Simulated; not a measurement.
## Hf (model cell, started as body-centred cubic), mode at q = (0, 0, -0.5) of 83.0i cm⁻¹, pattern of space group no. 63: energy from the parent against largest atomic shift, fitted and tested on a withheld row

System: Hf (model cell, started as body-centred cubic), mode at q = (0, 0, -0.5) of 83.0i cm⁻¹, pattern of space group no. 63, 2 Hf in the cell. Cell as run: a = 2.981, b = 2.981, c = 4.868 Å, angles 90.0, 90.0, 109.5°, 2 atoms. From the study “What Hf (model cell, started as body-centred cubic) distorts into”.

Method: DFT LDA, scalar-relativistic, plane waves, PAW; PAW set soft_1. Settings shared by all rows: cutoff 420 eV, Methfessel-Paxton occupations, smearing width 0.2 eV. Each path keeps the symmetry of its pattern, so a lower phase may lie along a pattern not tried. Spin-orbit coupling is left out, which can matter for the heavy elements here. The starting cell was built on a prototype and not taken from a measurement, so the phase need not exist.

The table, with one value held back:

| largest atomic shift (Å) | energy from the parent (meV/atom) |
| --- | --- |
| 0 | 0.0 |
| 0.04 | -3.2 |
| 0.08 | -12.4 |
| 0.14 | -34.4 |
| 0.22 | -62.1 |
| 0.32 | -68.2 |
| 0.45 | ? |
| 0.6 | 163.8 |

Q: Choose a law, fit it, and give the withheld energy from the parent (largest atomic shift = 0.45 Å).

**Law.** Measured from the parent, where it is zero, the energy is expanded in even powers of the amplitude, as for a mode whose two signs are alike. In symbols, E = c2 u² + c4 u⁴ + c6 u⁶, with energy from the parent in meV/atom.

**Fit.** Least squares on 6 rows gives c2 = -1989.42, c4 = 15385.3 and c6 = -23875.8.

| largest atomic shift (Å) | computed | fit | computed − fit |
| --- | --- | --- | --- |
| 0.04 | -3.2 | -3.14 | -0.06 |
| 0.08 | -12.4 | -12.11 | -0.29 |
| 0.14 | -34.4 | -33.26 | -1.14 |
| 0.22 | -62.1 | -62.95 | 0.85 |
| 0.32 | -68.2 | -68.03 | -0.17 |
| 0.6 | 163.8 | 163.79 | 0.01 |

The quadratic term is negative, so the parent is unstable along this mode; the fit's minimum lies at u = 0.282 Å, 72.9 meV/atom down.

**Prediction.** At largest atomic shift = 0.45 Å the law predicts 29.78 meV/atom. The computed value is -3.8 meV/atom, 33.58 below the prediction. The row lies between fitted rows, so this is an interpolation. The miss is 56 times the rms residual of the fit, 0.60.

So the prediction fails: the law follows the fitted rows but not this one.

Measured cost of this study's runs, whether or not they are used above (LDA, Hf, cutoff 420 eV), all on 4 threads of Intel Xeon Platinum 8259CL at 2.50GHz (Skylake/Cascade Lake), shared host:

| run | atoms | k-mesh | q-mesh | runs | wall time |
| --- | --- | --- | --- | --- | --- |
| SCF | 1 | 8×8×8 | – | 1 | 4.4 s |
| cell relaxation | 1 | 16×16×16 | – | 2 | 4 to 6.4 s each |
| DFPT phonons | 1 | 16×16×16 | 4×4×4 | 1 | 2.8 min |
| SCF | 2 | 14×14×10 | – | 8 | 6.2 to 9 s each |

[Hosts, paths, dates, database ids (printed as entryN), source tags and the programs' standing remarks are cut or masked in the printed files.]
